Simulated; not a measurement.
# Te2Pt (1T monolayer): the gap up the ladder of methods, part 2 of 2

Aim: the gap of Te2Pt (1T monolayer) at several levels of theory on one structure, with the time that each takes.

Density functionals, hybrids and G0W0, plane waves, PAW. Known limits of the many-body steps: finite bands, screening cutoff and k mesh; no spin-orbit coupling in G0W0; no spin polarisation; screening cutoff under 40 eV in some runs.

So far. Step 4 (HSE06 on the 3×3×1 mesh): Over mesh and listed points the gap is 1.032 eV, from k = Γ to k = (0.233, 0.233, 0.000). The least direct gap found is 1.625 eV, at k = (0.200, 0.000, 0.000). On the 3×3×1 mesh alone the same run gives 1.449 eV, so that mesh misses an edge of HSE06: 1.449 − 1.032 = +0.417 eV. HSE06 against PBEsol: 1.032 − 0.612 = +0.420 eV. The runs also differ in mesh (6×6×1 and 3×3×1), so how much of this comes from the functional alone is not known.

In doubt: masses and optical values from hybrid runs of this build are listed as unsure (step 6), which bears on the screening that GW takes from such a start.

## (6) G0W0@HSE06, 6×6×1 mesh, 213 empty bands, screening to 39 eV, PAW set soft_1 files

This step: G0W0 on HSE06, plane waves, PAW; PAW set soft_1.

Contents of input.yaml:

```yaml
crystal:
  lattice:
    - [3.9298298494, 0.0, 0.0]
    - [-1.9649149247, 3.4033324822, 0.0]
    - [0.0, 0.0, 28.8]
  atoms:
    - { symbol: Pt, position: [0.0, 0.0, 0.5] }
    - { symbol: Te, position: [0.3333333333, 0.6666666667, 0.5483629656] }
    - { symbol: Te, position: [0.6666666667, 0.3333333333, 0.4516370344] }
  periodic: [true, true, false]
kpoints:
  mp_grid: { grid: [6, 6, 1] }
hamiltonian:
  xc: hse06
  pseudopotentials: { kind: paw, paw: { folder: soft_1 } }
scf:
  occupations: { method: fixed }
gw:
  n_empty_bands: 213
  ecut_chi: 39
  qp_bands: [v2, c2]
  qp_kpoints: band_edges
  screening: { model: contour_deformation }
```

Started as:

```bash
> dft run input.yaml --threads 4 --pin off --max-ram 17510MiB --backend cpu --events-out ev --progress --plain --runs-dir out
```

Numbers of over 12 decimals in the logs are rounded to 6 here.

The log of the run:

```text
[...]
Crystal: 3 atoms, lattice volume = 385.186 Å³
Basis set: ecut = 420 eV, 7609 PW (Γ)
Bands: 30, of which v1, the nominal top of the filled ones, is band 25 counted from 1 (24 counted from 0)
Symmetry: 12 space group operations
[...]
k-points: 7 of 36
[...]
SCF iter   6: F=-26485.831710 eV  HF=-26485.831724 eV  |F-HF|=1.45e-5  |Δ(HF+E_count)|=   5.55e-5  Δρ=1.53e-4  dr2=3.87e-5  ethr=1.07e-6  ⟨swp⟩=4.1  Hψ=655  notcnv=0
[...]
1    26     -3.5797   -14.6092    -2.2453   -17.5671  0.7493    -2.8456    -2.8670  root
     1    27     -2.3418   -14.6575    -2.6738   -18.0546  0.7030    -1.6113    -1.6186  root
[...]
6    24     -7.2589   -22.3687     2.8823   -19.9688  0.7059    -6.7870    -6.7764  root
     6    25     -7.2589   -22.3687     2.8823   -19.9688  0.7059    -6.7870    -6.7764  root
     6    26     -3.5170   -13.8052    -2.5161   -16.9708  0.7410    -2.8488    -2.8676  root
     6    27     -3.5170   -13.8052    -2.5161   -16.9708  0.7410    -2.8488    -2.8676  root
[key lines of the parts left out:]
Free energy (F): -26497.028562 eV
Fermi energy:    -4.958517 eV
```

It took 5.3 min on 4 threads of Arm Neoverse V1, shared host; peak memory 10 GiB; 20 min of CPU time.

Numbers from this step:

```yaml
bands_summed: 238
plane_waves_in_the_screening_matrix: 173
g0w0_gap_over_the_corrected_points: 1.705 eV
k_of_the_valence_top: 0, 0, 0
k_of_the_conduction_bottom: 0.1667, 0.1667, 0
starting_gap_on_the_mesh: 1.371 eV
z_at_the_valence_top: 0.7497
z_at_the_conduction_bottom: 0.7459
least_direct_g0w0_gap_over_the_corrected_points: 2.163 eV
```

Over 6 of 7 irreducible mesh points the G0W0 gap is 1.705 eV, from k = Γ to k = (0.167, 0.167, 0.000). The HSE06 gap of this run on the mesh is 1.371 eV. The two states that bound the G0W0 gap lie that far apart at the start, so the correction of the gap is 1.705 − 1.371 = +0.334 eV. G0W0@HSE06 against G0W0@PBEsol with 483 bands: 1.705 − 1.450 = +0.255 eV. The runs also differ in empty bands (458 and 213) and screening cutoff (eV) (65.0 and 39), so how much of this comes from the start alone is not known.

## (7) The ladder

Each gap is the least one over the points named; times are wall times on shared hosts, not benchmarks. A G0W0 time includes the run's own self-consistent start. Runs with listed points see these and the mesh alone, so an edge that moves elsewhere is missed. Rows marked * are further runs, not shown as steps, whose inputs differ from the G0W0 step on the same start in the columns given; solver thresholds can differ too.

```csv
level,mesh,"files, cutoff","bands summed, screening",points,gap (eV),valence top,conduction bottom,least direct gap (eV),time
PBEsol,6×6×1,"soft_1 PAW, 420 eV",-,mesh and path,0.612,Γ,"(0.233, 0.233, 0.000)",1.164,3.9 s
PBEsol+SOC,6×6×1,"soft_1 PAW, 420 eV",-,mesh and listed points,0.209,Γ,"(0.233, 0.233, 0.000)",0.904,18 s
HSE06,3×3×1,"soft_1 PAW, 420 eV",-,mesh and listed points,1.032,Γ,"(0.233, 0.233, 0.000)",1.625,50 s
G0W0@PBEsol*,6×6×1,"soft_1 PAW, 420 eV","213, 36 eV",6 of 7 irreducible mesh points,1.328,Γ,"(0.167, 0.167, 0.000)",1.755,41 s
G0W0@PBEsol,6×6×1,"soft_1 PAW, 420 eV","483, 65 eV",6 of 7 irreducible mesh points,1.450,Γ,"(0.167, 0.167, 0.000)",1.844,2.7 min
G0W0@HSE06,6×6×1,"soft_1 PAW, 420 eV","238, 39 eV",6 of 7 irreducible mesh points,1.705,Γ,"(0.167, 0.167, 0.000)",2.163,5.3 min
```

## (8) Summary of results

| Item | Value |
| --- | --- |
| PBEsol, over mesh and path | 0.612 eV |
| PBEsol+SOC, over mesh and listed points | 0.209 eV |
| HSE06, over mesh and listed points | 1.032 eV |
| G0W0@PBEsol (483 bands, 6×6×1), over 6 of 7 irreducible mesh points | 1.450 eV |
| G0W0@HSE06, over 6 of 7 irreducible mesh points | 1.705 eV |
| known limits | finite bands, screening cutoff and k mesh; no spin-orbit coupling in G0W0; no spin polarisation; screening cutoff under 40 eV in some runs |

In words: The rows run from 0.209 eV (PBEsol+SOC) to 1.705 eV (G0W0@HSE06). They differ in mesh, bands and screening cutoff of G0W0 and the points over which the gap was sought as well as in level, so only pairs that share these are like for like. PBEsol+SOC against PBEsol: 0.209 − 0.612 = −0.403 eV, with the same mesh, set of files (read in its fully relativistic form for the spin-orbit run) and cutoff, and both edges at the same k points. The spin-orbit run sees mesh and listed points alone, so its gap is an upper bound: the coupling can move an edge off these points, and the change over the zone, its sign included where it is small, is not known. G0W0@PBEsol (483 bands, 6×6×1) moves the gap of its own start on the mesh by 1.450 − 0.913 = +0.537 eV, between the same two levels. Over mesh and path, PBEsol puts the conduction bottom at k = (0.233, 0.233, 0.000), where no G0W0 correction was computed. The G0W0 gap over the whole zone is therefore not known from this run; at its settings it can only be equal to or under the 1.450 eV found, and no correction is carried over from another point. For the start itself the gap is 0.612 eV over mesh and path and 0.913 eV on the mesh of the G0W0 run. G0W0@HSE06 moves the gap of its own start on the mesh by 1.705 − 1.371 = +0.334 eV, between the same two levels. Over mesh and listed points, HSE06 puts the conduction bottom at k = (0.233, 0.233, 0.000), where no G0W0 correction was computed. The G0W0 gap over the whole zone is therefore not known from this run; at its settings it can only be equal to or under the 1.705 eV found, and no correction is carried over from another point. For the start itself the gap is 1.032 eV over mesh and listed points and 1.371 eV on the mesh of the G0W0 run, in runs that differ in mesh (3×3×1 and 6×6×1). What spin-orbit coupling does to the G0W0 levels was not computed, so no sum with the G0W0 gap is formed. For G0W0@PBEsol: from 213 bands and 36 eV to 483 bands and 65 eV the gap moves by 1.450 − 1.328 = +0.122 eV; bands and screening cutoff rise together, so their parts are not told apart. Two runs can't test a law of convergence, so the limit is not known. The other G0W0 rows are shown at one basis each (238 bands), so their distance from the limit is not known here. The G0W0 runs are scalar-relativistic. The runs have no spin polarisation, and the cell holds Pt; whether a magnetic state lies lower is not shown here. Where d states form a band edge, one-shot GW is known to depend on its start; the orbital character of the edges was not analysed here. No pair of G0W0 runs that differ in the mesh alone is shown (6×6×1 is a supercell whose nearest images lie 24 Å apart), so the error from the mesh is not known here. G0W0 is shown with one set of atomic data (soft_1 PAW), so the error from the files is not known here. A screening cutoff under 40 eV is crude: G0W0@HSE06 with 238 bands at 39 eV and G0W0@PBEsol with 213 bands at 36 eV.

[Paths, hosts, dates, memory and timing lines, banners, echoed tables and standing remarks are left out of the program output.]

[Logs are printed without paths, hosts, clocks, repeated set-up lines and the standing remarks that a program may print on its own settings, such as how far it seeks lower states.]

[Runs of the session that timed out or met a known fault of the program may be left out.]

[Cells called generated may have been cut or substituted from an entry of the Crystallography Open Database or the Materials Project.]

[Hosts, paths, dates, database ids (printed as entryN), source tags and the programs' standing remarks are cut or masked in the printed files.]
